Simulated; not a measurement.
# Cd/SiC/Cd: the effect of an inserted layer, part 3 of 7

The clean Cd/SiC/Cd junction against two with a changed interface. Both electrodes are Cd hcp(0001); the barrier is SiC wurtzite(0001) (whole bilayers). In the first transport cell, after relaxation, the nearest pair of electrode and barrier is Cd–C at 2.26 Å, along the normal, at the lower face and Cd–Si at 3.14 Å, at a slant, at the upper one. Added layers are forced onto the same net, whatever their own spacing. All share a net of side 3.03 Å, which strains the lower electrode by +0.0 % and the barrier by -1.9 %, against typed lattice constants near PBE's. The first steps treat the bulk electrodes alone.

PBE DFT, plane waves, PAW files (the session's first sound run).

So far. Step 3 (Relaxation, 16 atoms): The largest force component on a free atom ends at 0.016 eV/Å. At one or more of this run's solves the program warned of density in the dipole ramp over its bound, where dipole, forces and levels can be off.

## Step 4: Transmission over a wide range of energy, inserted clean, atomic planes in the barrier 8

This step: PBE DFT, plane waves, PAW files; ballistic transmission by layer matching between semi-infinite leads.

System of this step: Cd/SiC/Cd. The cell holds 30 atoms: 22 Cd, 4 C and 4 Si. Cell: a = 3.030 Å, b = 3.030 Å, c = 85.316 Å, α = 90.0°, β = 90.0°, γ = 120.0°. Regions: left electrode, 11 atoms (11 Cd); barrier, 8 atoms (4 C and 4 Si); right electrode, 11 atoms (11 Cd). Vacuum lies along c.

The relaxed core is set between ideal electrode layers (this cell holds 8 atomic planes between the electrodes; where that differs from the relaxed slab, whole periods were copied in or cut out without a new relaxation), which the solver continues as semi-infinite leads. A wide energy window on a coarse mesh (12×12) shows where the Fermi level lies against the barrier's bands; the projected density of states shows how far the metals' states reach in.

input.yaml reads:

```yaml
crystal:
  lattice:
    - [3.03, 0.0, 0.0]
    - [-1.515, 2.6240569735, 0.0]
    - [0.0, 0.0, 85.316337482]
  atoms:
    - { symbol: Cd, position: [0.33333333, 0.66666667, 0.0820475914] }
    - { symbol: Cd, position: [0.0, 0.0, 0.1165220009] }
    - { symbol: Cd, position: [0.33333333, 0.66666667, 0.1509964103] }
    - { symbol: Cd, position: [0.0, 0.0, 0.1854708197] }
    - { symbol: Cd, position: [0.33333333, 0.66666667, 0.2199452292] }
    - { symbol: Cd, position: [0.0, 0.0, 0.2544196386] }
    - { symbol: Cd, position: [0.33333333, 0.66666667, 0.288894048] }
    - { symbol: Cd, position: [0.0, 0.0, 0.3233684575] }
    - { symbol: Cd, position: [0.33333333, 0.66666667, 0.3578428669] }
    - { symbol: Cd, position: [0.0, 0.0, 0.3923172764] }
    - { symbol: Cd, position: [0.33333333, 0.66666667, 0.4224157138] }
    - { symbol: C, position: [0.33333333, 0.66666667, 0.4489338896] }
    - { symbol: Si, position: [0.66666667, 0.33333333, 0.4554188145] }
    - { symbol: C, position: [0.66666667, 0.33333333, 0.4782461763] }
    - { symbol: Si, position: [0.33333333, 0.66666667, 0.4853271222] }
    - { symbol: C, position: [0.33333333, 0.66666667, 0.5080186074] }
    - { symbol: Si, position: [0.66666667, 0.33333333, 0.5151764168] }
    - { symbol: C, position: [0.66666667, 0.33333333, 0.537964285] }
    - { symbol: Si, position: [0.33333333, 0.66666667, 0.5454020436] }
    - { symbol: Cd, position: [0.66666667, 0.33333333, 0.5759098965] }
    - { symbol: Cd, position: [0.33333333, 0.66666667, 0.6076827236] }
    - { symbol: Cd, position: [0.66666667, 0.33333333, 0.6421571331] }
    - { symbol: Cd, position: [0.33333333, 0.66666667, 0.6766315425] }
    - { symbol: Cd, position: [0.66666667, 0.33333333, 0.711105952] }
    - { symbol: Cd, position: [0.33333333, 0.66666667, 0.7455803614] }
    - { symbol: Cd, position: [0.66666667, 0.33333333, 0.7800547708] }
    - { symbol: Cd, position: [0.33333333, 0.66666667, 0.8145291803] }
    - { symbol: Cd, position: [0.66666667, 0.33333333, 0.8490035897] }
    - { symbol: Cd, position: [0.33333333, 0.66666667, 0.8834779991] }
    - { symbol: Cd, position: [0.66666667, 0.33333333, 0.9179524086] }
kpoints:
  mp_grid: { grid: [12, 12, 1] }
scf:
  occupations: { method: fermi_dirac, width: 0.1 }
  max_iter: 150
hamiltonian:
  xc: pbe
output:
  transmission:
    kmesh: [12, 12]
    e_range: [-2.5, 2.5]
    de: 0.1
    leads: [[4, 6], [24, 26]]
  dos: { projected: true, e_range: [-6, 5], de: 0.05 }
  write_potential: true
  write_density: true
  volumetric_format: npy
```

On the command line:

```sh
> dft run input.yaml --threads 4 --pin off --max-ram 10240MiB --backend cpu --events-out ev --progress --plain --runs-dir out
```

Numbers of over 12 decimals in the logs are rounded to 6 here.

Output:

```text
[...]
Crystal: 30 atoms, lattice volume = 678.341 Å³
Basis set: ecut = 420 eV, 13077 PW (Γ)
Bands: 284, of which v1, the nominal top of the filled ones, is band 236 counted from 1 (235 counted from 0)
Symmetry: 6 space group operations
[...]
k-points: 19 of 144 (time reversal used)
[...]
SCF iter   1: F=—  HF=-185144.381641 eV  |F-HF|=—  |Δ(HF+E_count)|=         —  Δρ=2.34e-3  dr2=3.42e0  ethr=1.77e-3  ⟨swp⟩=5.5  Hψ=20420  notcnv=0  defer=261
[...]
SCF iter   9: F=-185144.297286 eV  HF=-185144.297286 eV  |F-HF|=2.62e-8  |Δ(HF+E_count)|=  6.69e-10  Δρ=7.52e-7  dr2=3.17e-8  ethr=2.12e-11  ⟨swp⟩=2.7  Hψ=10855  notcnv=0
SCF 1 converged in 9 iterations: F = -185144.297286 eV  dr2 = 3.17e-8
[...]
transmission: 142 of 1406 steps passed
transmission: 282 of 1406 steps passed
[...]
transmission: 1406 of 1406 steps passed
WARN: The output density's exchange-correlation potential varies sharply where the density is thin. Do not read a vacuum level from v_tot or v_xc, or from such a field of the output density. On a cell that repeats whose density bears no net charge and no dipole along the vacuum's axis use v_es (v_loc + v_h of the components); under efield.dipole_correction with no amplitude use v_es + v_field, which holds any externa [...]
SCF converged after 9 iterations
Free energy (F): -185144.297286 eV
[...]
Internal energy: -185144.059056 eV  (E = F + TS)
E sigma→0 (E₀):  -185144.178171 eV
Entropy (-TS):   -0.238230 eV (-7.941 meV/atom)
Fermi energy:    10.914004 eV
[...]
--- Band table (eV; the first three rows and the last of 19) ---
  k-point 0: bands = [... 232 lower, 9.3215, 9.3813, 9.3813, 9.8601, 9.8601, 9.9202, 10.0838, 10.4884, ... 44 higher]
  k-point 1: bands = [... 232 lower, 9.1231, 9.2143, 9.3622, 9.4773, 9.7130, 9.9911, 10.1032, 10.2597, ... 44 higher]
  k-point 2: bands = [... 232 lower, 8.8145, 9.1660, 9.3474, 9.3659, 9.7442, 9.9276, 10.0623, 10.5967, ... 44 higher]
  k-point 18: bands = [... 232 lower, 11.4794, 11.5280, 11.5686, 11.6594, 11.7190, 11.7242, 11.7635, 11.8036, ... 44 higher]
--- Transmission ---
  basis      : 73 plane waves across, 74 finite elements along
  points     : 19, standing for a mesh of 12 x 12
  energies   : 51 from -2.500000 to 2.500000 eV about the Fermi level, 0.100000 eV apart; the leads are filled to 0.000000 eV, and channels, transmission and decay are at 0.000000 eV
  crystal 0  : Cd2, at the sites [4, 6], period 5.8825 Å, over 29.41 Å; its Hamiltonian steps by up to 59.1 meV: too much for a lead, lay more layers or, if its atoms are ordered, name the step of that order
    offset         : up to 0.0000 Å between an atom of the period and one for which it stands
    channels       : 6.319444e-1 a spin
    conductance    : none, the energies end too early or step too widely for 300 K: set another output.transmission.e_range or a lower de, or, where they end at an eighth of basis.ecutwfc, a higher one
    slowest decay  : 0.0684 /Å at (0.3333, 0.3333)
[...]
channels       : 6.319444e-1 a spin
[...]
slowest decay  : 0.0767 /Å at (0.4167, 0.0000)
  junction   : crystal 0 to crystal 1, 20.24 to 62.14 Å
    transmission   : 8.534592e-3 a spin
[...]
```

It took 6.4 min on 4 threads of Intel Xeon at 2.50GHz (Skylake/Cascade Lake), shared host; peak memory 5.9 GiB; 23 min of CPU time.

The column dr2 measures how far the density is from self-consistency, as an energy; F and HF (Harris–Foulkes) agree once it is small.

Numbers from this step:

```
free energy                                         : -185144.2973 eV
Fermi energy                                        : 10.91 eV
level to which the leads are filled                 : 0 eV from the Fermi level
transmission at the Fermi level (a spin, zone mean) : 0.008535
channels of the lower lead                          : 0.6319
channels of the upper lead                          : 0.6319
potential step in the lower lead                    : 59.1 meV
potential step in the upper lead                    : 37.6 meV
```

One spin. The transmission, zone mean by energy, zero at the Fermi level:

energy (eV), transmission, zone mean and a bar:
```
    -2.50      0.212 ##############################
    -2.40      0.183 ##########################
    -2.20      0.152 #####################
    -2.10      0.124 #################
    -2.00      0.173 ########################
    -1.80      0.162 #######################
    -1.70      0.184 ##########################
    -1.60      0.146 ####################
    -1.40      0.132 ##################
    -1.30      0.122 #################
    -1.20      0.178 #########################
    -1.10      0.145 ####################
    -1.00      0.104 ##############
    -0.90      0.099 #############
    -0.70      0.045 ######
    -0.60      0.031 ####
    -0.50      0.023 ##
    -0.30      0.014 #
    -0.20      0.011 #
    -0.10      0.009 
     0.00      0.009 
     0.10      0.008 
     0.20      0.007 
     0.30      0.008 
     0.50      0.007 
     0.60      0.006 
     0.70      0.007 
     0.90      0.007 
     1.00      0.008 
     1.10      0.008 
     1.30      0.010 #
     1.40      0.011 #
     1.60      0.012 #
     1.70      0.011 #
     1.80      0.012 #
     2.00      0.014 #
     2.10      0.017 #
     2.20      0.020 ##
     2.40      0.051 #######
     2.50      0.053 #######
```

One spin. The open channels, zone mean by energy, zero at the Fermi level:

| energy (eV) | lower lead | upper lead |
| --- | --- | --- |
| -2.50 | 0.674 | 0.674 |
| -2.30 | 0.632 | 0.632 |
| -2.00 | 0.694 | 0.694 |
| -1.80 | 0.611 | 0.694 |
| -1.50 | 0.715 | 0.715 |
| -1.30 | 0.799 | 0.715 |
| -1.10 | 0.799 | 0.799 |
| -0.80 | 0.757 | 0.757 |
| -0.60 | 0.507 | 0.590 |
| -0.40 | 0.507 | 0.507 |
| -0.10 | 0.632 | 0.611 |
| 0.00 | 0.632 | 0.632 |
| 0.10 | 0.660 | 0.660 |
| 0.40 | 1.03 | 1.03 |
| 0.60 | 0.757 | 0.757 |
| 0.80 | 0.799 | 0.799 |
| 1.10 | 1.10 | 1.10 |
| 1.30 | 1.13 | 1.13 |
| 1.50 | 1.13 | 1.13 |
| 1.80 | 1.19 | 1.19 |
| 2.00 | 1.24 | 1.24 |
| 2.30 | 1.15 | 1.15 |
| 2.50 | 1.36 | 1.36 |

Transmission over k1 and k2. At 0.0000 eV from the Fermi level.

Values, 12 rows by 12 columns:
```
0.0000 0.0000 0.0000 0.0000 0.0000 0.0000 0.0000 0.0000 0.0000 0.0039 0.0039 0.0000
0.0020 0.0000 0.0000 0.0077 0.0068 0.0077 0.0000 0.0000 0.0020 0.0039 0.0000 0.0039
0.0001 0.0000 0.0077 0.0002 0.0052 0.0052 0.0002 0.0077 0.0000 0.0001 0.0039 0.0039
0.0020 0.0000 0.0068 0.0052 0.0303 0.0437 0.0303 0.0052 0.0068 0.0000 0.0020 0.0000
0.0000 0.0000 0.0077 0.0052 0.0437 0.0677 0.0677 0.0437 0.0052 0.0077 0.0000 0.0000
0.0108 0.0000 0.0000 0.0002 0.0303 0.0677 0.0774 0.0677 0.0303 0.0002 0.0000 0.0000
0.0000 0.0000 0.0000 0.0077 0.0052 0.0437 0.0677 0.0677 0.0437 0.0052 0.0077 0.0000
0.0020 0.0000 0.0020 0.0000 0.0068 0.0052 0.0303 0.0437 0.0303 0.0052 0.0068 0.0000
0.0001 0.0039 0.0039 0.0001 0.0000 0.0077 0.0002 0.0052 0.0052 0.0002 0.0077 0.0000
0.0020 0.0039 0.0000 0.0039 0.0020 0.0000 0.0000 0.0077 0.0068 0.0077 0.0000 0.0000
0.0000 0.0000 0.0039 0.0039 0.0000 0.0000 0.0000 0.0000 0.0000 0.0000 0.0000 0.0000
0.0108 0.0000 0.0020 0.0001 0.0020 0.0000 0.0108 0.0000 0.0020 0.0001 0.0020 0.0000
```
Columns: k1 (b1) from -0.5 to 0.417; rows upwards: k2 (b2) from -0.5 to 0.417.

Open channels of the lower lead over k1 and k2. At 0.0000 eV from the Fermi level.

Ten even steps from '0' (0.00) to '9' (2.00):
```
000000000550
500555005505
505555550555
505555555050
005555555500
900555555500
000555555550
505055555550
555505555550
550550055500
005500000000
905550905550
```
Columns: k1 (b1) from -0.5 to 0.417; rows upwards: k2 (b2) from -0.5 to 0.417.

Projected DOS an atom over height of the atomic layer and energy from the Fermi level. Layers: Cd Cd Cd Cd Cd Cd Cd Cd Cd Cd Cd C Si C Si C Si C Si Cd Cd Cd Cd Cd Cd Cd Cd Cd Cd Cd; projections on atoms miss part of the total, and the computed bands can run out at the top of the range; a column is the mean of 2 neighbouring layers, the last of those left over.

Values in states/eV, 22 rows by 15 columns, each cell a mean:
```
0.024 0.027 0.028 0.030 0.034 0.123 0.227 0.275 0.301 0.180 0.031 0.030 0.029 0.028 0.024
0.030 0.045 0.042 0.037 0.044 0.140 0.242 0.272 0.324 0.225 0.034 0.039 0.041 0.044 0.031
0.040 0.035 0.036 0.039 0.038 0.109 0.204 0.251 0.277 0.208 0.044 0.040 0.036 0.035 0.041
0.057 0.040 0.044 0.047 0.046 0.091 0.137 0.217 0.265 0.191 0.046 0.042 0.042 0.039 0.057
0.078 0.062 0.064 0.063 0.061 0.099 0.066 0.123 0.206 0.180 0.074 0.068 0.065 0.064 0.074
0.090 0.099 0.088 0.092 0.112 0.098 0.034 0.043 0.097 0.139 0.093 0.088 0.088 0.097 0.091
0.118 0.116 0.116 0.107 0.143 0.099 0.023 0.029 0.083 0.174 0.108 0.116 0.116 0.120 0.118
0.155 0.139 0.146 0.152 0.162 0.093 0.018 0.018 0.058 0.150 0.106 0.152 0.154 0.142 0.165
0.168 0.167 0.157 0.169 0.140 0.093 0.017 0.017 0.052 0.223 0.158 0.174 0.153 0.161 0.165
0.123 0.142 0.157 0.141 0.116 0.140 0.030 0.028 0.088 0.441 0.223 0.126 0.154 0.140 0.117
0.078 0.078 0.070 0.076 0.103 0.245 0.068 0.031 0.069 0.229 0.110 0.085 0.070 0.080 0.078
0.142 0.131 0.129 0.129 0.134 0.352 0.168 0.060 0.057 0.140 0.099 0.125 0.129 0.131 0.141
0.182 0.162 0.165 0.167 0.156 0.404 0.293 0.152 0.076 0.141 0.142 0.173 0.169 0.166 0.189
0.206 0.211 0.210 0.215 0.217 0.630 0.465 0.312 0.162 0.188 0.196 0.215 0.211 0.210 0.204
0.238 0.226 0.227 0.220 0.210 0.568 0.542 0.461 0.329 0.214 0.219 0.219 0.222 0.225 0.237
0.259 0.259 0.251 0.259 0.229 0.405 0.529 0.515 0.434 0.251 0.234 0.262 0.255 0.258 0.256
0.247 0.238 0.246 0.235 0.242 0.385 0.548 0.532 0.432 0.264 0.259 0.236 0.252 0.245 0.255
0.271 0.259 0.245 0.249 0.212 0.322 0.400 0.565 0.512 0.262 0.223 0.250 0.233 0.250 0.264
0.267 0.232 0.230 0.236 0.226 0.361 0.422 0.469 0.473 0.257 0.234 0.226 0.231 0.232 0.263
0.235 0.220 0.240 0.235 0.222 0.273 0.352 0.389 0.457 0.256 0.225 0.237 0.242 0.221 0.241
0.206 0.200 0.201 0.202 0.198 0.230 0.263 0.290 0.345 0.246 0.210 0.205 0.203 0.203 0.207
0.184 0.200 0.192 0.187 0.165 0.269 0.318 0.351 0.436 0.244 0.174 0.190 0.191 0.199 0.182
```
Columns: height of the atomic layer (Å) from 8.47 to 76.8 (not evenly spaced); rows upwards: energy from the Fermi level (eV) from -6 to 5.

At the Fermi level the transmission is 0.0085, as a zone mean for one spin on this coarse mesh. At the Fermi level the layers of this cell's barrier hold from 0.018 to 0.47 states an eV and atom. In the worse lead the potential repeats within 59 meV, which the program flags as too much for a lead, so G carries that doubt.

[end of part 3 of 7]

[Logs are printed without paths, hosts, clocks, repeated set-up lines and the standing remarks that a program may print on its own settings, such as how far it seeks lower states.]

[Hosts, paths, dates, database ids (printed as entryN), source tags and the programs' standing remarks are cut or masked in the printed files.]
